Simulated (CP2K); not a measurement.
Two runs for the C K edge of 3-aminopyridine. Run A: CP2K XAS_TDP, all-electron GAPW, PBEh(45%), aug-cc-pVDZ, TDA, no relativity. Run B differs in one setting.

First lines with a strength over 0.0015. A:

```csv
atom,energy (eV),states,"strength, one atom"
C2 (bonded to 2 C and N),282.70,1,0.0601
,285.56,1,0.0015
,286.29,1,0.0019
,286.52,1,0.0019
,287.05,1,0.0043
C3 (bonded to 2 C and H),281.37,1,0.0484
,284.27,1,0.0118
,285.09,1,0.0021
,285.53,1,0.0027
,285.98,1,0.0021
C4 (bonded to 2 C and H),281.40,1,0.0510
,283.34,1,0.0017
,284.27,1,0.0112
,285.07,1,0.0015
,285.89,1,0.0035
"C5 (bonded to C, N and H)",281.95,1,0.0526
,283.40,1,0.0017
,284.89,1,0.0093
,285.53,1,0.0019
,286.23,1,0.0017
"C7 (bonded to C, N and H)",281.80,1,0.0484
,283.96,1,0.0024
,284.91,1,0.0096
,285.64,1,0.0064
,286.41,1,0.0027
```

B:

```csv
atom,energy (eV),states,"strength, one atom"
C2 (bonded to 2 C and N),288.36,1,0.0589
,291.22,1,0.0015
,291.94,1,0.0019
,292.18,1,0.0019
,292.71,1,0.0042
C3 (bonded to 2 C and H),287.07,1,0.0475
,289.97,1,0.0115
,290.79,1,0.0020
,291.23,1,0.0026
,291.68,1,0.0020
C4 (bonded to 2 C and H),287.17,1,0.0500
,289.11,1,0.0017
,290.04,1,0.0109
,291.66,1,0.0034
,291.74,2,0.0043
"C5 (bonded to C, N and H)",287.61,1,0.0515
,289.06,1,0.0017
,290.55,1,0.0091
,291.19,1,0.0019
,291.88,1,0.0017
"C7 (bonded to C, N and H)",287.37,1,0.0475
,289.53,1,0.0023
,290.48,1,0.0094
,291.21,1,0.0063
,291.99,1,0.0026
```

**Question.** Which was it: the basis, the functional, GW2X switched on, scalar relativity switched on?

GW2X switched on. GW2X shifts an atom's lines together and keeps their spacings. Against PBEh(45%) in aug-cc-pVDZ, the leading lines move by +5.66 eV (C2, to 288.36), +5.70 eV (C3, to 287.07), +5.77 eV (C4, to 287.17), +5.66 eV (C5, to 287.61) and +5.57 eV (C7, to 287.37).

What the underlying runs cost (CP2K, core-level spectrum, PBEh(45%), all-electron, C5H6N2, 13 atoms, basis aug-cc-pVDZ): 2 runs, 48 s to 1.8 min each, on 2 threads of Arm Neoverse V2, shared host.

[Banner, clock and machine lines of the logs are left out without a mark of their own.]

[Logs are printed without paths, hosts, clocks, repeated set-up lines and the standing remarks that a program may print on its own settings, such as how far it seeks lower states.]

[Hosts, paths, dates, database ids (printed as entryN), source tags and the programs' standing remarks are cut or masked in the printed files.]
